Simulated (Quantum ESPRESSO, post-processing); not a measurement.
# 2H-MoSSe, 1 layer, stepped through biaxial strain, part 8 of 8

Wanted: a table for 2H-MoSSe, 1 layer against biaxial strain, and what can be fitted to it.

Quantum ESPRESSO 7.5; plane-wave DFT, PBE, GBRV ultrasoft pseudopotentials.

So far. Step 9 (Relaxing the ions, -3 %): The relaxation lowers the energy by 7 meV an atom. Step 12 (Relaxation with pw.x, 3 %): The relaxation lowers the energy by 5 meV an atom.

### 15. Relaxing the ions, 4 %

Level of this step: plane-wave DFT, PBE, GBRV ultrasoft pseudopotentials (Quantum ESPRESSO 7.5).

Contents of m8.relax.in:

```
&control
  prefix = 'm8.relax'
  outdir = './out'
  pseudo_dir = './pseudo'
  nstep = 40
  forc_conv_thr = 0.0003
  calculation = 'relax'
  tstress = .true.
/
&system
  ibrav = 0
  nat = 3
  ntyp = 3
  ecutwfc = 50
  ecutrho = 250
  occupations = 'smearing'
  smearing = 'fd'
  degauss = 0.002
/
&electrons
  conv_thr = 1e-09
  mixing_beta = 0.4
  electron_maxstep = 120
  mixing_mode = 'plain'
/
&ions
/
ATOMIC_SPECIES
  Se  78.9710  se_pbe_v1.uspp.F.UPF
  Mo  95.9500  mo_pbe_v1.uspp.F.UPF
  S   32.0600  s_pbe_v1.4.uspp.F.UPF
CELL_PARAMETERS angstrom
  3.37956722584000 0.00000000000000 0.00000000000000
  -1.68978361240000 2.92679107136000 0.00000000000000
  0.00000000000000 0.00000000000000 18.39307137800000
ATOMIC_POSITIONS crystal
  Se  0.333333333300 0.666666666700 0.412568617400
  Mo  0.000000000000 0.000000000000 0.505232674400
  S   0.333333333300 0.666666666700 0.588281965000
K_POINTS automatic
  12 12 1 0 0 0
```

The run is started by

```
$ OMP_NUM_THREADS=1 mpirun -n 4 pw.x -nk 4 -in m8.relax.in > m8.relax.out
```

The log of the run:

```text
[banner, memory and clock lines left out]
Program PWSCF v.7.5 starts
[...]
Message from routine setup:
[...]
number of electrons       =        26.00
     number of Kohn-Sham states=           17
     kinetic-energy cutoff     =      50.0000  Ry
     charge density cutoff     =     250.0000  Ry
[...]
number of k points=    19  Fermi-Dirac smearing, width (Ry)=  0.0020
[...]
Dense  grid:    81805 G-vectors     FFT dimensions: (  36,  36, 180)
[...]
negative rho (up, down):  2.405E-03 0.000E+00
     Starting wfcs are   21 randomized atomic wfcs
[...]
negative rho (up, down):  2.466E-03 0.000E+00
[...]
estimated scf accuracy    <       0.12063731 Ry
[...]
negative rho (up, down):  2.450E-03 0.000E+00
[...]
estimated scf accuracy    <       0.28540268 Ry
[...]
negative rho (up, down):  2.464E-03 0.000E+00
[...]
estimated scf accuracy    <       0.01495545 Ry
[...]
negative rho (up, down):  2.477E-03 0.000E+00
[...]
estimated scf accuracy    <       0.00598276 Ry
[...]
negative rho (up, down):  2.473E-03 0.000E+00
[...]
estimated scf accuracy    <       0.00084894 Ry
[...]
negative rho (up, down):  2.470E-03 0.000E+00
[...]
estimated scf accuracy    <       0.00003855 Ry
[...]
negative rho (up, down):  2.468E-03 0.000E+00
[...]
estimated scf accuracy    <       0.00000593 Ry
[...]
negative rho (up, down):  2.468E-03 0.000E+00
[...]
estimated scf accuracy    <       0.00000101 Ry
[...]
negative rho (up, down):  2.468E-03 0.000E+00
[...]
estimated scf accuracy    <       0.00000041 Ry
[...]
negative rho (up, down):  2.468E-03 0.000E+00
[...]
estimated scf accuracy    <          7.4E-09 Ry
[...]
negative rho (up, down):  2.468E-03 0.000E+00
[...]
estimated scf accuracy    <          8.6E-09 Ry
[...]
negative rho (up, down):  2.468E-03 0.000E+00
[...]
the Fermi energy is     0.0009 ev
!    total energy              =    -207.20099018 Ry
     estimated scf accuracy    <          3.0E-10 Ry
     smearing contrib. (-TS)   =      -0.00000000 Ry
     internal energy E=F+TS    =    -207.20099018 Ry
[...]
one-electron contribution =    -869.75467993 Ry
     hartree contribution      =     435.59901278 Ry
     xc contribution           =     -57.35961761 Ry
     ewald contribution        =     284.31429458 Ry
     convergence has been achieved in  12 iterations
     negative rho (up, down):  2.468E-03 0.000E+00
[...]
Total force =     0.036033     Total SCF correction =     0.000043
[...]
negative rho (up, down):  2.468E-03 0.000E+00
[...]
negative rho (up, down):  2.483E-03 0.000E+00
[...]
negative rho (up, down):  2.480E-03 0.000E+00
[...]
estimated scf accuracy    <       0.00006082 Ry
[...]
negative rho (up, down):  2.478E-03 0.000E+00
[...]
estimated scf accuracy    <       0.00013832 Ry
[...]
negative rho (up, down):  2.477E-03 0.000E+00
[...]
estimated scf accuracy    <       0.00000738 Ry
[...]
negative rho (up, down):  2.476E-03 0.000E+00
[...]
estimated scf accuracy    <       0.00001141 Ry
[...]
negative rho (up, down):  2.475E-03 0.000E+00
[...]
estimated scf accuracy    <       0.00000035 Ry
[...]
negative rho (up, down):  2.475E-03 0.000E+00
[...]
estimated scf accuracy    <       0.00000006 Ry
[...]
negative rho (up, down):  2.475E-03 0.000E+00
[...]
estimated scf accuracy    <          2.5E-09 Ry
[...]
negative rho (up, down):  2.475E-03 0.000E+00
[...]
the Fermi energy is     0.0002 ev
!    total energy              =    -207.20208738 Ry
     estimated scf accuracy    <          8.5E-10 Ry
     smearing contrib. (-TS)   =      -0.00000000 Ry
     internal energy E=F+TS    =    -207.20208738 Ry
[...]
one-electron contribution =    -872.81443836 Ry
     hartree contribution      =     437.12007965 Ry
     xc contribution           =     -57.37828492 Ry
     ewald contribution        =     285.87055625 Ry
     convergence has been achieved in   8 iterations
     negative rho (up, down):  2.475E-03 0.000E+00
[...]
Total force =     0.024797     Total SCF correction =     0.000095
[...]
negative rho (up, down):  2.475E-03 0.000E+00
[...]
negative rho (up, down):  2.491E-03 0.000E+00
[...]
negative rho (up, down):  2.488E-03 0.000E+00
[...]
estimated scf accuracy    <       0.00006955 Ry
[...]
negative rho (up, down):  2.485E-03 0.000E+00
[...]
estimated scf accuracy    <       0.00014209 Ry
[...]
negative rho (up, down):  2.484E-03 0.000E+00
[...]
estimated scf accuracy    <       0.00000837 Ry
[...]
negative rho (up, down):  2.482E-03 0.000E+00
[...]
estimated scf accuracy    <       0.00001310 Ry
[...]
negative rho (up, down):  2.482E-03 0.000E+00
[...]
estimated scf accuracy    <       0.00000041 Ry
[...]
negative rho (up, down):  2.482E-03 0.000E+00
[...]
estimated scf accuracy    <       0.00000007 Ry
[...]
negative rho (up, down):  2.482E-03 0.000E+00
[...]
estimated scf accuracy    <          2.6E-09 Ry
[...]
negative rho (up, down):  2.482E-03 0.000E+00
[...]
estimated scf accuracy    <          9.9E-10 Ry
[...]
negative rho (up, down):  2.482E-03 0.000E+00
[...]
the Fermi energy is    -0.0039 ev
!    total energy              =    -207.20281278 Ry
     estimated scf accuracy    <          8.0E-11 Ry
     smearing contrib. (-TS)   =      -0.00000000 Ry
     internal energy E=F+TS    =    -207.20281278 Ry
[...]
one-electron contribution =    -876.14665841 Ry
     hartree contribution      =     438.77573448 Ry
     xc contribution           =     -57.39892095 Ry
     ewald contribution        =     287.56703210 Ry
     convergence has been achieved in   9 iterations
     negative rho (up, down):  2.482E-03 0.000E+00
[...]
Total force =     0.012081     Total SCF correction =     0.000027
[...]
negative rho (up, down):  2.482E-03 0.000E+00
[...]
negative rho (up, down):  2.497E-03 0.000E+00
[...]
negative rho (up, down):  2.494E-03 0.000E+00
[...]
estimated scf accuracy    <       0.00006249 Ry
[...]
negative rho (up, down):  2.491E-03 0.000E+00
[...]
estimated scf accuracy    <       0.00011806 Ry
[...]
negative rho (up, down):  2.489E-03 0.000E+00
[...]
estimated scf accuracy    <       0.00000734 Ry
[...]
negative rho (up, down):  2.488E-03 0.000E+00
[...]
estimated scf accuracy    <       0.00001127 Ry
[...]
negative rho (up, down):  2.488E-03 0.000E+00
[...]
estimated scf accuracy    <       0.00000037 Ry
[...]
negative rho (up, down):  2.488E-03 0.000E+00
[...]
estimated scf accuracy    <       0.00000006 Ry
[...]
negative rho (up, down):  2.488E-03 0.000E+00
[...]
estimated scf accuracy    <          2.3E-09 Ry
[...]
negative rho (up, down):  2.488E-03 0.000E+00
[...]
estimated scf accuracy    <          7.0E-10 Ry
[...]
negative rho (up, down):  2.488E-03 0.000E+00
[...]
the Fermi energy is    -0.0102 ev
!    total energy              =    -207.20303065 Ry
     estimated scf accuracy    <          4.7E-11 Ry
     smearing contrib. (-TS)   =      -0.00000000 Ry
     internal energy E=F+TS    =    -207.20303065 Ry
[...]
one-electron contribution =    -879.31234723 Ry
     hartree contribution      =     440.34839784 Ry
     xc contribution           =     -57.41884042 Ry
     ewald contribution        =     289.17975915 Ry
     convergence has been achieved in   9 iterations
     negative rho (up, down):  2.488E-03 0.000E+00
[...]
Total force =     0.000476     Total SCF correction =     0.000016
[...]
negative rho (up, down):  2.488E-03 0.000E+00
[...]
negative rho (up, down):  2.487E-03 0.000E+00
[...]
negative rho (up, down):  2.487E-03 0.000E+00
[...]
estimated scf accuracy    <       0.00000009 Ry
[...]
negative rho (up, down):  2.487E-03 0.000E+00
[...]
estimated scf accuracy    <       0.00000016 Ry
[...]
negative rho (up, down):  2.487E-03 0.000E+00
[...]
estimated scf accuracy    <          9.5E-09 Ry
[...]
negative rho (up, down):  2.487E-03 0.000E+00
[...]
estimated scf accuracy    <       0.00000002 Ry
[...]
negative rho (up, down):  2.487E-03 0.000E+00
[...]
estimated scf accuracy    <          5.4E-10 Ry
[...]
negative rho (up, down):  2.487E-03 0.000E+00
[...]
estimated scf accuracy    <          7.6E-11 Ry
[...]
negative rho (up, down):  2.487E-03 0.000E+00
[...]
the Fermi energy is    -0.0101 ev
!    total energy              =    -207.20303098 Ry
     estimated scf accuracy    <          2.9E-12 Ry
     smearing contrib. (-TS)   =      -0.00000000 Ry
     internal energy E=F+TS    =    -207.20303098 Ry
[...]
one-electron contribution =    -879.19253586 Ry
     hartree contribution      =     440.28887635 Ry
     xc contribution           =     -57.41807955 Ry
     ewald contribution        =     289.11870808 Ry
     convergence has been achieved in   7 iterations
     negative rho (up, down):  2.487E-03 0.000E+00
[...]
Total force =     0.000009     Total SCF correction =     0.000003
[...]
negative rho (up, down):  2.487E-03 0.000E+00
[...]
```

Elapsed: 66 s, on 4 MPI ranks of Arm Neoverse V2, shared host; peak memory 0.69 GiB.

The steps of the relaxation:

| step | energy less that of the first step (eV) | largest force (eV/Å) |
| --- | --- | --- |
| 1 | 0.0000 | 0.6565 |
| 2 | -0.0149 | 0.4562 |
| 3 | -0.0248 | 0.2234 |
| 4 | -0.0278 | 0.0089 |
| 5 | -0.0278 | 0.0002 |

The atoms that moved most (Å):

| atom | dx | dy | dz | length |
| --- | --- | --- | --- | --- |
| Se1 | 0.000 | 0.000 | 0.042 | 0.042 |
| S3 | 0.000 | 0.000 | -0.041 | 0.041 |

The relaxed structure:

```xyz
3
Lattice="3.3796 0.0000 0.0000 -1.6898 2.9268 0.0000 0.0000 0.0000 18.3931" Properties=species:S:1:pos:R:3
Se    0.0000    1.9512    7.6304
Mo    0.0000    0.0000    9.2920
S     0.0000    1.9512   10.7791
```

The relaxation lowers the energy by 9 meV an atom.

Numbers from this step:

| Item | Value |
| --- | --- |
| free energy | -2819.1409 eV |
| Fermi energy | -0.0101 eV |

### 16. Ground state, 4 %

Contents of m8.scf.in:

```
&control
  prefix = 'm8.scf'
  outdir = './out'
  pseudo_dir = './pseudo'
  calculation = 'scf'
  tprnfor = .true.
  tefield = .true.
  dipfield = .true.
/
&system
  ibrav = 0
  nat = 3
  ntyp = 3
  ecutwfc = 40
  ecutrho = 200
  occupations = 'smearing'
  smearing = 'fd'
  degauss = 0.002
  edir = 3
  emaxpos = 0.97
  eopreg = 0.04
  eamp = 0.0
  nbnd = 17
/
&electrons
  conv_thr = 1e-09
  mixing_beta = 0.4
  electron_maxstep = 120
  mixing_mode = 'plain'
/
ATOMIC_SPECIES
  Se  78.9710  se_pbe_v1.uspp.F.UPF
  Mo  95.9500  mo_pbe_v1.uspp.F.UPF
  S   32.0600  s_pbe_v1.4.uspp.F.UPF
CELL_PARAMETERS angstrom
  3.37956722584000 0.00000000000000 0.00000000000000
  -1.68978361240000 2.92679107136000 0.00000000000000
  0.00000000000000 0.00000000000000 18.39307137800000
ATOMIC_POSITIONS crystal
  Se  0.333333333300 0.666666666700 0.414852340900
  Mo  0.000000000000 0.000000000000 0.505187804800
  S   0.333333333300 0.666666666700 0.586043111100
K_POINTS automatic
  12 12 1 0 0 0
```

The run is started by

```
$ OMP_NUM_THREADS=1 mpirun -n 4 pw.x -nk 4 -in m8.scf.in > m8.scf.out
```

The log of the run:

```text
[banner, memory and clock lines left out]
Program PWSCF v.7.5 starts
[...]
number of electrons       =        26.00
     number of Kohn-Sham states=           17
     kinetic-energy cutoff     =      40.0000  Ry
     charge density cutoff     =     200.0000  Ry
[...]
number of k points=    74  Fermi-Dirac smearing, width (Ry)=  0.0020
[...]
Dense  grid:    58579 G-vectors     FFT dimensions: (  30,  30, 160)
[...]
negative rho (up, down):  2.518E-03 0.000E+00
[...]
Starting wfcs are   21 randomized atomic wfcs
[...]
negative rho (up, down):  2.579E-03 0.000E+00
[...]
estimated scf accuracy    <       0.12731311 Ry
[...]
negative rho (up, down):  2.570E-03 0.000E+00
[...]
estimated scf accuracy    <       0.49168897 Ry
[...]
negative rho (up, down):  2.575E-03 0.000E+00
[...]
estimated scf accuracy    <       0.02722652 Ry
[...]
negative rho (up, down):  2.593E-03 0.000E+00
[...]
estimated scf accuracy    <       0.01357793 Ry
[...]
negative rho (up, down):  2.595E-03 0.000E+00
[...]
estimated scf accuracy    <       0.00066474 Ry
[...]
negative rho (up, down):  2.589E-03 0.000E+00
[...]
estimated scf accuracy    <       0.00006318 Ry
[...]
negative rho (up, down):  2.587E-03 0.000E+00
[...]
estimated scf accuracy    <       0.00000896 Ry
[...]
negative rho (up, down):  2.585E-03 0.000E+00
[...]
estimated scf accuracy    <       0.00000031 Ry
[...]
negative rho (up, down):  2.585E-03 0.000E+00
[...]
estimated scf accuracy    <       0.00000010 Ry
[...]
negative rho (up, down):  2.585E-03 0.000E+00
[...]
Total length         33.3676 bohr
[...]
estimated scf accuracy    <          5.3E-09 Ry
[...]
negative rho (up, down):  2.585E-03 0.000E+00
[...]
Computed dipole along edir(3) :
        Dipole               -0.0745 Ry au,         -0.1893 Debye
        Dipole field         -0.0008 Ry au,
        Potential amp.        0.0509 Ry
        Total length         33.3676 bohr
[...]
the Fermi energy is    -0.0028 ev
!    total energy              =    -207.20194514 Ry
     estimated scf accuracy    <          7.6E-10 Ry
     smearing contrib. (-TS)   =      -0.00000000 Ry
     internal energy E=F+TS    =    -207.20194514 Ry
[...]
one-electron contribution =    -879.18286759 Ry
     hartree contribution      =     440.28054851 Ry
     xc contribution           =     -57.41839099 Ry
     ewald contribution        =     289.11870812 Ry
     electric field correction =       0.00005680 Ry
     convergence has been achieved in  11 iterations
     negative rho (up, down):  2.585E-03 0.000E+00
[...]
Total force =     0.000291     Total SCF correction =     0.000105
[...]
```

Run time: 28 s. Hardware: 4 MPI ranks; peak memory 0.46 GiB; 1.9 min of CPU time.

Read from the output:

```
free energy                          : -2819.1261 eV
Fermi energy                         : -0.0028 eV
dipole along the normal              : -0.03941 e·Å
valence top, on the run's zero       : -0.3845 eV
conduction bottom, on the run's zero : 0.3901 eV
gap by band count                    : 0.7746 eV
```

### 17. SCF with pw.x, 4 %

Level of this step: plane-wave DFT, PBE, PseudoDojo fully relativistic norm-conserving pseudopotentials (Quantum ESPRESSO 7.5).

Contents of m8.soc.in:

```
&control
  prefix = 'm8.soc'
  outdir = './out'
  pseudo_dir = './pseudo'
  calculation = 'scf'
  tprnfor = .true.
/
&system
  ibrav = 0
  nat = 3
  ntyp = 3
  ecutwfc = 78
  ecutrho = 312
  occupations = 'smearing'
  smearing = 'fd'
  degauss = 0.002
  noncolin = .true.
  lspinorb = .true.
  nbnd = 42
/
&electrons
  conv_thr = 1e-07
  mixing_beta = 0.4
  electron_maxstep = 120
  mixing_mode = 'plain'
/
ATOMIC_SPECIES
  Se  78.9710  Se.dojo-fr-pbe-0.4-standard.upf
  Mo  95.9500  Mo.dojo-fr-pbe-0.4-standard.upf
  S   32.0600  S.dojo-fr-pbe-0.4-standard.upf
CELL_PARAMETERS angstrom
  3.37956722584000 0.00000000000000 0.00000000000000
  -1.68978361240000 2.92679107136000 0.00000000000000
  0.00000000000000 0.00000000000000 18.39307137800000
ATOMIC_POSITIONS crystal
  Se  0.333333333300 0.666666666700 0.414852340900
  Mo  0.000000000000 0.000000000000 0.505187804800
  S   0.333333333300 0.666666666700 0.586043111100
K_POINTS automatic
  6 6 1 0 0 0
```

The run is started by

```
$ OMP_NUM_THREADS=1 mpirun -n 4 pw.x -nk 2 -in m8.soc.in > m8.soc.out
```

The log of the run:

```text
[banner, memory and clock lines left out]
Program PWSCF v.7.5 starts
[...]
Message from routine setup:
[...]
number of electrons       =        36.00
     number of Kohn-Sham states=           42
     kinetic-energy cutoff     =      78.0000  Ry
     charge density cutoff     =     312.0000  Ry
[...]
number of k points=     7  Fermi-Dirac smearing, width (Ry)=  0.0020
[...]
Dense  grid:   114093 G-vectors     FFT dimensions: (  36,  36, 200)
[...]
negative rho (up, down):  2.849E-05 0.000E+00
     Starting wfcs are   46 randomized atomic wfcs
[...]
negative rho (up, down):  1.698E-07 0.000E+00
[...]
estimated scf accuracy    <       0.48634822 Ry
[...]
negative rho (up, down):  9.955E-08 0.000E+00
[...]
estimated scf accuracy    <       1.22642227 Ry
[...]
estimated scf accuracy    <       0.01659404 Ry
[...]
estimated scf accuracy    <       0.00947276 Ry
[...]
estimated scf accuracy    <       0.00193449 Ry
[...]
estimated scf accuracy    <       0.00098776 Ry
[...]
estimated scf accuracy    <       0.00029009 Ry
[...]
estimated scf accuracy    <       0.00001209 Ry
[...]
estimated scf accuracy    <       0.00000481 Ry
[...]
estimated scf accuracy    <       0.00000029 Ry
[...]
estimated scf accuracy    <       0.00000016 Ry
[...]
the Fermi energy is     0.3790 ev
!    total energy              =    -405.20945594 Ry
     estimated scf accuracy    <       0.00000002 Ry
     smearing contrib. (-TS)   =      -0.00000000 Ry
     internal energy E=F+TS    =    -405.20945594 Ry
[...]
one-electron contribution =   -1718.67478727 Ry
     hartree contribution      =     856.75335795 Ry
     xc contribution           =     -75.29442596 Ry
     ewald contribution        =     532.00639934 Ry
     convergence has been achieved in  12 iterations
[...]
Total force =     0.002198     Total SCF correction =     0.000983
[...]
```

Wall time 46 s (4 MPI ranks); peak memory 0.91 GiB.

Numbers from this step:

| Item | Value |
| --- | --- |
| free energy | -5513.1555 eV |
| Fermi energy | 0.379 eV |
| valence top, on the run's zero | 0.002320 eV |
| conduction bottom, on the run's zero | 0.7694 eV |
| gap by band count | 0.7671 eV |

### 18. The series side by side

The series in one table, energies over the lowest:

| biaxial strain | energy (eV) | gap along the path (eV) | upper vacuum level over the valence top of the mesh (eV) | lower vacuum level over that top (eV) | gap with spin-orbit coupling (eV) |
| --- | --- | --- | --- | --- | --- |
| -4 % | 0.1482 | 1.529 | 5.881 | 5.09 | 1.445 |
| -3 % | 0.0817 | 1.587 | 5.916 | 5.133 | 1.501 |
| -2 % | 0.0355 | 1.64 | 5.953 | 5.179 | 1.552 |
| -1 % | 0.0087 | 1.68 | 5.993 | 5.228 | 1.585 |
| 0 % | 0.0000 | 1.562 | 6.027 | 5.269 | 1.476 |
| 1 % | 0.0079 | 1.347 | 5.958 | 5.21 | 1.338 |
| 2 % | 0.0320 | 1.143 | 5.896 | 5.157 | 1.135 |
| 3 % | 0.0713 | 0.9529 | 5.84 | 5.11 | 0.9452 |
| 4 % | 0.1246 | 0.7746 | 5.791 | 5.069 | 0.7677 |

### 19. The arithmetic

A parabola through the energies within ±2 % has E = 84.66 eV × ε² -0.078 eV × ε; for the curvature, over A = 9.145 Å² this is 84.66 × 1/9.145 × 16.02 = 148 N/m.

### 20. What came out

```yaml
c11_c12: 148 N/m
gap_along_the_path_at_minus_4_and_at_4: 1.53, 0.77 eV
upper_vacuum_level_over_the_valence_top_of_the_mesh_at_minus_4_and_at_4: 5.88, 5.79 eV
lower_vacuum_level_over_that_top_at_minus_4_and_at_4: 5.09, 5.07 eV
gap_with_spin_orbit_coupling_at_minus_4_and_at_4: 1.44, 0.77 eV
```

What this shows: The series holds 9 members; C11 + C12: 148 N/m (PBE, GBRV ultrasoft). The energy is lowest near zero strain. From -4 % to 4 % the gap along the path goes from 1.53 to 0.77 eV by way of 1.68 at -1 %. From -4 % to 4 % the upper vacuum level over the valence top of the mesh goes from 5.88 to 5.79 eV by way of 6.03 at 0 %. From -4 % to 4 % the lower vacuum level over that top goes from 5.09 to 5.07 eV by way of 5.27 at 0 %. From -4 % to 4 % the gap with spin-orbit coupling goes from 1.44 to 0.77 eV by way of 1.59 at -1 %. Semilocal gaps are too small; the 1×1 cell can't ripple over many cells under compression as a free sheet would.

[Logs are printed without paths, hosts, clocks, repeated set-up lines and the standing remarks that a program may print on its own settings, such as how far it seeks lower states.]

[Hosts, paths, dates, database ids (printed as entryN), source tags and the programs' standing remarks are cut or masked in the printed files.]

[Maps of the electrostatic potential energy from the unnamed code leave out the sawtooth potential of an applied field or a dipole correction, so their vacuum need not be flat; planar profiles and work functions include it.]
